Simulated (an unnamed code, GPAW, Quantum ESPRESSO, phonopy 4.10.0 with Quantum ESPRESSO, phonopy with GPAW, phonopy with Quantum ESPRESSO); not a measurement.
**LiTa (Pm-3m): modes at Γ in several programs**

Is this structure of LiTa (Pm-3m) stable at the zone centre, and do the programs agree?

Program: Quantum ESPRESSO 7.5. Level of theory: DFT PBEsol, scalar-relativistic, plane waves, PseudoDojo norm-conserving pseudopotentials (first level). Results are calculated unless marked as measured.

The structure was built from a prototype and need not be the compound's stable phase.

## Step 1: The structure

It takes space group Pm-3m (No. 221, cubic). Conventional cell: a = 3.334 Å, b = 3.334 Å, c = 3.334 Å, α = 90.00°, β = 90.00°, γ = 90.00°. Li has 8 Ta at 2.89 Å nearest. Nearest to Ta lie 8 Li at 2.89 Å. Farther neighbours are not listed.

## Step 2: A probe with smearing

A cheap run with smearing and empty bands tells whether the crystal has a gap, which sets the smearing width and the k meshes later on.

This step: DFT PBEsol, scalar-relativistic, plane waves, PAW; PAW set soft_1 (unnamed code).

The input, input.yaml:

```yaml
crystal:
  lattice:
    - [3.33372218, 0.0, 0.0]
    - [0.0, 3.33372218, 0.0]
    - [0.0, 0.0, 3.33372218]
  atoms:
    - { symbol: Li, position: [0.0, 0.0, 0.0] }
    - { symbol: Ta, position: [0.5, 0.5, 0.5] }
kpoints:
  mp_grid: { grid: [6, 6, 6] }
hamiltonian:
  xc: pbesol
  pseudopotentials: { kind: paw, paw: { folder: soft_1 }, xc_functional: pbe }
scf:
  occupations: { method: gaussian, width: 0.1 }
output:
  forces: true
  stress: true
  eigenvalues: true
```

Launch:

```console
> dft run input.yaml --threads 4 --pin off --max-ram 9216MiB --backend cpu --events-out ev --progress --plain --runs-dir out
```

Numbers of over 12 decimals in the logs are rounded to 6 here.

Output:

```text
Engine: dft, aarch64-unknown-linux-gnu
Pseudopotentials: kind: paw
Pseudopotential: Li, paw, valence charge 3, recommended cutoff 420 eV (normal), soft_1/Li.paw
Pseudopotential: Ta, paw, valence charge 13, recommended cutoff 420 eV (normal), soft_1/Ta.paw
Functional definition: PBEsol
  exchange = pbesol_x
  correlation = pbesol_c
Crystal: 2 atoms, lattice volume = 37.050 Å³
Basis set: ecut = 420 eV, 739 PW (Γ), exchange–correlation on 48×48×48 points (8 copies of the dense FFT grid, shifted against one another)
Bands: 12, of which v1, the nominal top of the filled ones, is band 8 counted from 1 (7 counted from 0)
Symmetry: 48 space group operations
Space group: Pm-3m (ITA 221), of the structure as read, at distance tolerance 3.3e-5 Å
k-points: 20 of 216
Non-local potential: Li, projectors of the file, l = 0: 3, l = 1: 2, l = 2: 1
Non-local potential: Ta, projectors of the file, l = 0: 3, l = 1: 2, l = 2: 2, l = 3: 1
[...]
E_ewald      = -1225.821127
  E_core_change = 0.213713  (= ΣΔE_core)
  E_smearing   = -0.003656  (= −TS)
  E_closure    = 0.000000  (closes the sum)
  Σ components = -10008.486093   (vs F -10008.486093, Δ=0.00e0)
--- Forces (eV/Å), atoms counted from 1 ---
  atom   1  Li    -0.00000000     0.00000000     0.00000000
  atom   2  Ta     0.00000000    -0.00000000     0.00000000
  max |Σ_I F_I| component: 2.73e-29 eV/Å
--- Stress (GPa, compression-positive) ---
      -16.820352      -0.000000       0.000000
       -0.000000     -16.820352       0.000000
        0.000000       0.000000     -16.820352
  P = ⅓ Tr σ = -16.8204 GPa (-168.204 kbar)
--- Band table (eV; the first three rows and the last of 20) ---
  k-point 0: bands = [... 4 lower, -25.3283, 3.3918, 7.9111, 7.9111, 12.0303, 12.0303, 12.0303, 15.9562]
  k-point 1: bands = [... 4 lower, -25.3247, 3.7856, 8.0399, 8.1075, 11.3619, 11.3619, 12.0775, 15.0139]
  k-point 2: bands = [... 4 lower, -25.3176, 4.6747, 8.3202, 8.4347, 10.4515, 10.4515, 12.1742, 13.8257]
  k-point 19: bands = [... 4 lower, -25.4623, 7.4020, 7.4020, 7.4020, 13.4324, 13.4324, 14.2357, 14.2357]
[key lines of the parts left out:]
SCF converged after 7 iterations
Free energy (F): -10008.486093 eV
Fermi energy:    9.329753 eV
```

The job ended after 0.4 s (4 threads of Arm Neoverse V2, shared host; peak memory 0.27 GiB).

Worked out from the results:

- pressure: -16.82 GPa
- volume per atom: 18.53 Å³
- gap on the k-mesh: 0 eV

No gap opens on this mesh, so smearing is kept; the start stands at -17 GPa.

## Step 3: The level's own cell, Quantum ESPRESSO PBEsol

A level has its own equilibrium cell, which is sought here; levels that aren't relaxed below take the first one's cell. Plane waves with PseudoDojo NC potentials: the basis doesn't move with the atoms and converges with the cutoff.

This step: DFT PBEsol, scalar-relativistic, plane waves, PseudoDojo norm-conserving pseudopotentials (Quantum ESPRESSO 7.5).

The input, relax.py:

```python
import os
import numpy as np
from ase.io import read, write
from ase.calculators.espresso import Espresso, EspressoProfile
from ase.constraints import FixSymmetry
from ase.optimize import BFGS
from ase.filters import FrechetCellFilter

def calculator(label):
    return Espresso(profile=EspressoProfile(command='mpirun -n 4 pw.x -nk 4', pseudo_dir=os.path.abspath('pseudo')), directory=label,
                    pseudopotentials={'Li': 'Li.upf', 'Ta': 'Ta.upf'}, kpts=(12, 12, 12),
                    input_data=dict(ecutwfc=77.0, ecutrho=308.0, occupations='smearing', smearing='fd', degauss=0.00735, conv_thr=1e-10,
                                    mixing_beta=0.7, electron_maxstep=200, tprnfor=True, tstress=True, disk_io='none'))

atoms = read('POSCAR')
atoms.set_constraint(FixSymmetry(atoms, symprec=1e-3))
atoms.calc = calculator('relax')
opt = BFGS(FrechetCellFilter(atoms), trajectory='relax.traj')
if not opt.run(fmax=0.002, steps=80):
    raise RuntimeError('relaxation not converged')
print('cell', atoms.cell.cellpar().round(4), 'volume per atom', round(atoms.get_volume() / len(atoms), 4))
```

The input, POSCAR:

```
Li Ta
 1.0000000000000000
     3.3337221800000001    0.0000000000000000    0.0000000000000000
     0.0000000000000000    3.3337221800000001    0.0000000000000000
     0.0000000000000000    0.0000000000000000    3.3337221800000001
 Li  Ta 
   1   1
Direct
  0.0000000000000000  0.0000000000000000  0.0000000000000000
  0.4999999999999999  0.4999999999999999  0.4999999999999999
```

Launch:

```console
> python relax.py
```

Output:

```text
[clock times left out]
Step          Energy          fmax
BFGS:    0    -1963.715192        1.893580
BFGS:    1    -1963.858704        1.640847
BFGS:    2    -1964.161825        0.699234
BFGS:    3    -1964.204853        0.134393
BFGS:    4    -1964.206641        0.008124
BFGS:    5    -1964.206646        0.000107
cell [ 3.0786  3.0786  3.0786 90.     90.     90.    ] volume per atom 14.5897
```

Relaxation path:

| step | energy less that of the first step (eV) | volume (Å³) |
| --- | --- | --- |
| 1 | 0.0000 | 37.05 |
| 2 | -0.1435 | 35.58 |
| 3 | -0.4466 | 27.34 |
| 4 | -0.4897 | 29.58 |
| 5 | -0.4914 | 29.20 |
| 6 | -0.4915 | 29.18 |

```
conventional cell, symmetrised  before  after   change
                         a (Å)   3.334  3.079   -7.7 %
                         b (Å)   3.334  3.079   -7.7 %
                         c (Å)   3.334  3.079   -7.7 %
              volume (Å³/atom)   18.53  14.59  -21.2 %
```

The relaxed structure:

```xyz
2
Lattice="3.0786 0.0000 0.0000 0.0000 3.0786 0.0000 0.0000 0.0000 3.0786" Properties=species:S:1:pos:R:3 pbc="T T T"
Li    0.0000    0.0000    0.0000
Ta    1.5393    1.5393    1.5393
```

Worked out from the results:

```yaml
volume_per_atom: 14.59 Å³
```

The cutoff is raised for this step, since the stress converges more slowly than the forces and a low one would shrink the cell.

## Step 4: Displaced cells, Quantum ESPRESSO PBEsol (own cell)

At the zone centre all cells move alike, so single atoms of the unit cell are moved, by 0.03 Å along the few directions that symmetry leaves unlike.

The input, forces.py:

```python
import os
import numpy as np
from ase.io import read, write
from ase.calculators.espresso import Espresso, EspressoProfile
from glob import glob

def calculator(label):
    return Espresso(profile=EspressoProfile(command='mpirun -n 4 pw.x -nk 4', pseudo_dir=os.path.abspath('pseudo')), directory=label,
                    pseudopotentials={'Li': 'Li.upf', 'Ta': 'Ta.upf'}, kpts=(12, 12, 12),
                    input_data=dict(ecutwfc=66.0, ecutrho=264.0, occupations='smearing', smearing='fd', degauss=0.00735, conv_thr=1e-10,
                                    mixing_beta=0.7, electron_maxstep=200, tprnfor=True, tstress=False, disk_io='none'))

forces = []
for name in sorted(glob('POSCAR-*')):
    atoms = read(name, format='vasp')
    atoms.calc = calculator(name.replace('POSCAR', 'disp'))
    forces.append(atoms.get_forces())
    print(name, 'energy', round(atoms.get_potential_energy(), 6), 'eV  largest force', round(float(abs(forces[-1]).max()), 5), 'eV/A', flush=True)
np.save('forces.npy', np.array(forces))
```

The input, POSCAR:

```
Li Ta
 1.0000000000000000
     3.0786386999999986    0.0000000000000000    0.0000000000000000
     0.0000000000000000    3.0786386999999986    0.0000000000000000
     0.0000000000000000    0.0000000000000000    3.0786386999999986
 Li  Ta 
   1   1
Direct
  0.0000000000000000  0.0000000000000000  0.0000000000000000
  0.5000000000000000  0.5000000000000000  0.5000000000000000
```

The input, displace.py:

```python
import phonopy
from phonopy.interface.calculator import read_crystal_structure, write_supercells_with_displacements

cell, info = read_crystal_structure('POSCAR', interface_mode='vasp')
ph = phonopy.Phonopy(cell, supercell_matrix=[1, 1, 1], primitive_matrix='P')
ph.generate_displacements(distance=0.03)
write_supercells_with_displacements('vasp', ph.supercell, ph.supercells_with_displacements)
ph.save('phonopy_disp.yaml')
print(len(ph.supercells_with_displacements), 'displaced supercells of', len(ph.supercell), 'atoms')
```

Launch:

```console
> python displace.py
> python forces.py
```

Output:

```text
POSCAR-001 energy -1964.200288 eV  largest force 0.18043 eV/A
POSCAR-002 energy -1964.200288 eV  largest force 0.18044 eV/A
```

The largest force component is 0.18 eV/Å.

## Step 5: Force constants by phonopy, Quantum ESPRESSO PBEsol (own cell)

Forces over shifts give the constants, symmetry fills in the rest, and the drift of the forces is removed so that the acoustic modes vanish at Γ.

The input, phonons.py:

```python
import numpy as np
import phonopy

ph = phonopy.load('phonopy_disp.yaml', produce_fc=False, is_nac=False)
f = np.load('forces.npy')
ph.forces = f - f.mean(axis=1, keepdims=True)
ph.produce_force_constants()
ph.symmetrize_force_constants()
ph.run_qpoints([[0, 0, 0]])
print('THz', np.round(ph.qpoints.frequencies[0], 3))
ph.set_irreps([0, 0, 0], degeneracy_tolerance=0.05)
ph.show_irreps()
```

Launch:

```console
> python phonons.py
```

Output:

```text
THz [-0.    -0.     0.    14.829 14.829 14.829]

-------------------------------
  Irreducible representations
-------------------------------
q-point: [0. 0. 0.]
Point group: m-3m
Point group at q-point: m-3m

Original rotation matrices:

     1         2         3         4         5         6
 --------  --------  --------  --------  --------  --------
  1  0  0  -1  0  0   0 -1  0   0  1  0  -1  0  0   1  0  0
  0  1  0   0 -1  0   1  0  0  -1  0  0   0 -1  0   0  1  0
  0  0  1   0  0 -1   0  0  1   0  0 -1   0  0  1   0  0 -1

     7         8         9        10        11        12
 --------  --------  --------  --------  --------  --------
  0  1  0   0 -1  0   1  0  0  -1  0  0   0 -1  0   0  1  0
 -1  0  0   1  0  0   0 -1  0   0  1  0  -1  0  0   1  0  0
  0  0  1   0  0 -1   0  0 -1   0  0  1   0  0 -1   0  0  1

    13        14        15        16        17        18
 --------  --------  --------  --------  --------  --------
 -1  0  0   1  0  0   0  1  0   0 -1  0   0  0  1   0  0 -1
  0  1  0   0 -1  0   1  0  0  -1  0  0   1  0  0  -1  0  0
  0  0 -1   0  0  1   0  0 -1   0  0  1   0  1  0   0 -1  0

    19        20        21        22        23        24
 --------  --------  --------  --------  --------  --------
  0  0  1   0  0 -1   0  0  1   0  0 -1   0  0  1   0  0 -1
  0 -1  0   0  1  0  -1  0  0   1  0  0   0  1  0   0 -1  0
  1  0  0  -1  0  0   0 -1  0   0  1  0  -1  0  0   1  0  0

    25        26        27        28        29        30
 --------  --------  --------  --------  --------  --------
  0  0 -1   0  0  1   0  0 -1   0  0  1   0  0 -1   0  0  1
  1  0  0  -1  0  0   0 -1  0   0  1  0  -1  0  0   1  0  0
  0 -1  0   0  1  0  -1  0  0   1  0  0   0  1  0   0 -1  0

    31        32        33        34        35        36
 --------  --------  --------  --------  --------  --------
  0  0 -1   0  0  1   0  1  0   0 -1  0   1  0  0  -1  0  0
[...]
37        38        39        40        41        42
 --------  --------  --------  --------  --------  --------
[...]
43        44        45        46        47        48
 --------  --------  --------  --------  --------  --------
[...]
Transformation matrix:

 1.000  0.000  0.000
 0.000  1.000  0.000
 0.000  0.000  1.000

Rotation matrices after transformation matrix:

     E         i        C4        S4       C4^2       sgh
 --------  --------  --------  --------  --------  --------
[...]
C4        S4       C4^2       sgh       C2        sgd
 --------  --------  --------  --------  --------  --------
[...]
C4^2       sgh       C2        sgd       C3        S6
 --------  --------  --------  --------  --------  --------
[...]
C2        sgd       C3        S6        C4        S4
 --------  --------  --------  --------  --------  --------
[...]
C3        S6        C2        sgd       C3        S6
 --------  --------  --------  --------  --------  --------
[...]
C4        S4        C3        S6        C4        S4
 --------  --------  --------  --------  --------  --------
[...]
0  1  0   0 -1  0   0  0  1   0  0 -1   0  0  1   0  0 -1
  1  0  0  -1  0  0   1  0  0  -1  0  0   0 -1  0   0  1  0

    C3        S6        C2        sgd       C3        S6
 --------  --------  --------  --------  --------  --------
  0 -1  0   0  1  0  -1  0  0   1  0  0   0 -1  0   0  1  0
  0  0  1   0  0 -1   0  0  1   0  0 -1   0  0 -1   0  0  1
 -1  0  0   1  0  0   0  1  0   0 -1  0   1  0  0  -1  0  0

    C2        sgd       C3        S6        C4        S4
 --------  --------  --------  --------  --------  --------
 -1  0  0   1  0  0   0  1  0   0 -1  0   1  0  0  -1  0  0
  0  0 -1   0  0  1   0  0 -1   0  0  1   0  0 -1   0  0  1
  0 -1  0   0  1  0  -1  0  0   1  0  0   0  1  0   0 -1  0

Character table:

  1 (  -0.000): T1u
    ( 3,   0.0) ( 3, 180.0) ( 1,   0.0) ( 1, 180.0) ( 1, 180.0) ( 1,   0.0)
    ( 1,   0.0) ( 1, 180.0) ( 1, 180.0) ( 1,   0.0) ( 1, 180.0) ( 1,   0.0)
    ( 1, 180.0) ( 1,   0.0) ( 1, 180.0) ( 1,   0.0) ( 0,   0.0) ( 0,   0.0)
    ( 1, 180.0) ( 1,   0.0) ( 0,   0.0) ( 0,   0.0) ( 1,   0.0) ( 1, 180.0)
    ( 0,   0.0) ( 0,   0.0) ( 1, 180.0) ( 1,   0.0) ( 0,   0.0) ( 0,   0.0)
    ( 1,   0.0) ( 1, 180.0) ( 0,   0.0) ( 0,   0.0) ( 1,   0.0) ( 1, 180.0)
    ( 0,   0.0) ( 0,   0.0) ( 1, 180.0) ( 1,   0.0) ( 0,   0.0) ( 0,   0.0)
    ( 1, 180.0) ( 1,   0.0) ( 0,   0.0) ( 0,   0.0) ( 1,   0.0) ( 1, 180.0)

  4 (  14.829): T1u
    ( 3,   0.0) ( 3, 180.0) ( 1,   0.0) ( 1, 180.0) ( 1, 180.0) ( 1,   0.0)
    ( 1,   0.0) ( 1, 180.0) ( 1, 180.0) ( 1,   0.0) ( 1, 180.0) ( 1,   0.0)
    ( 1, 180.0) ( 1,   0.0) ( 1, 180.0) ( 1,   0.0) ( 0,   0.0) ( 0,   0.0)
    ( 1, 180.0) ( 1,   0.0) ( 0,   0.0) ( 0,   0.0) ( 1,   0.0) ( 1, 180.0)
    ( 0,   0.0) ( 0,   0.0) ( 1, 180.0) ( 1,   0.0) ( 0,   0.0) ( 0,   0.0)
    ( 1,   0.0) ( 1, 180.0) ( 0,   0.0) ( 0,   0.0) ( 1,   0.0) ( 1, 180.0)
    ( 0,   0.0) ( 0,   0.0) ( 1, 180.0) ( 1,   0.0) ( 0,   0.0) ( 0,   0.0)
    ( 1, 180.0) ( 1,   0.0) ( 0,   0.0) ( 0,   0.0) ( 1,   0.0) ( 1, 180.0)
```

Numbers from this step:

```yaml
highest_optical_zone_centre_mode_no_lo_to_term: 494.6 cm⁻¹
lowest_optical_zone_centre_mode: 494.6 cm⁻¹
```

No LO-TO term; unit eigenvectors of the mass-weighted matrix. The modes at Γ (shares of kinetic energy by element, %):

```csv
mode,frequency (cm⁻¹),symmetry,Li %,Ta %
1,0.0,T1u,4,96
2,0.0,T1u,4,96
3,0.0,T1u,4,96
4,494.6,T1u,96,4
5,494.6,T1u,96,4
6,494.6,T1u,96,4
```

Displacements in mode 5 (494.6 cm⁻¹), the largest set to 1:
```
Li1  0.00  1.00  0.00
Ta2  0.00 -0.04  0.00
```

The lowest optical mode at Γ lies at 495 cm⁻¹.

## Step 6: Displaced cells, GPAW LDA szp(dzp)

Atomic orbitals (szp(dzp)) on a grid make a smaller and less complete basis than plane waves.

This step: DFT LDA, scalar-relativistic, numerical atomic orbitals (szp(dzp)), GPAW PAW setups (GPAW 26.7.0).

The input, forces.py:

```python
import os
import numpy as np
from ase.io import read, write
from gpaw import GPAW, FermiDirac
from glob import glob
from ase.parallel import parprint, world

def calculator(label):
    return GPAW(mode='lcao', basis='szp(dzp)', h=0.14, xc='LDA', kpts={'size': (14, 14, 14), 'gamma': True},
                occupations=FermiDirac(0.1), convergence={'density': 1e-7}, maxiter=200, txt=label + '.txt')

forces = []
for name in sorted(glob('POSCAR-*')):
    atoms = read(name, format='vasp')
    atoms.calc = calculator(name.replace('POSCAR', 'disp'))
    forces.append(atoms.get_forces())
    parprint(name, 'energy', round(atoms.get_potential_energy(), 6), 'eV  largest force', round(float(abs(forces[-1]).max()), 5), 'eV/A', flush=True)
if world.rank == 0:
    np.save('forces.npy', np.array(forces))
```

POSCAR is that of step 4.

displace.py is that of step 4.

Launch:

```console
> python displace.py
> mpirun -n 4 gpaw python forces.py
```

Output:

```text
POSCAR-001 energy -11.096312 eV  largest force 0.18202 eV/A
POSCAR-002 energy -11.096295 eV  largest force 0.18286 eV/A
```

Worked out from the results:

```yaml
net_force_left_over_by_displaced_cell: 2.00e-5, 8.50e-4 eV/Å
```

The largest force component is 0.18 eV/Å.

[end of part 1 of 2]

[Host names and launcher messages were left out of these logs when they were recorded.]

[Logs are printed without paths, hosts, clocks, repeated set-up lines and the standing remarks that a program may print on its own settings, such as how far it seeks lower states.]

[Hosts, paths, dates, database ids (printed as entryN), source tags and the programs' standing remarks are cut or masked in the printed files.]
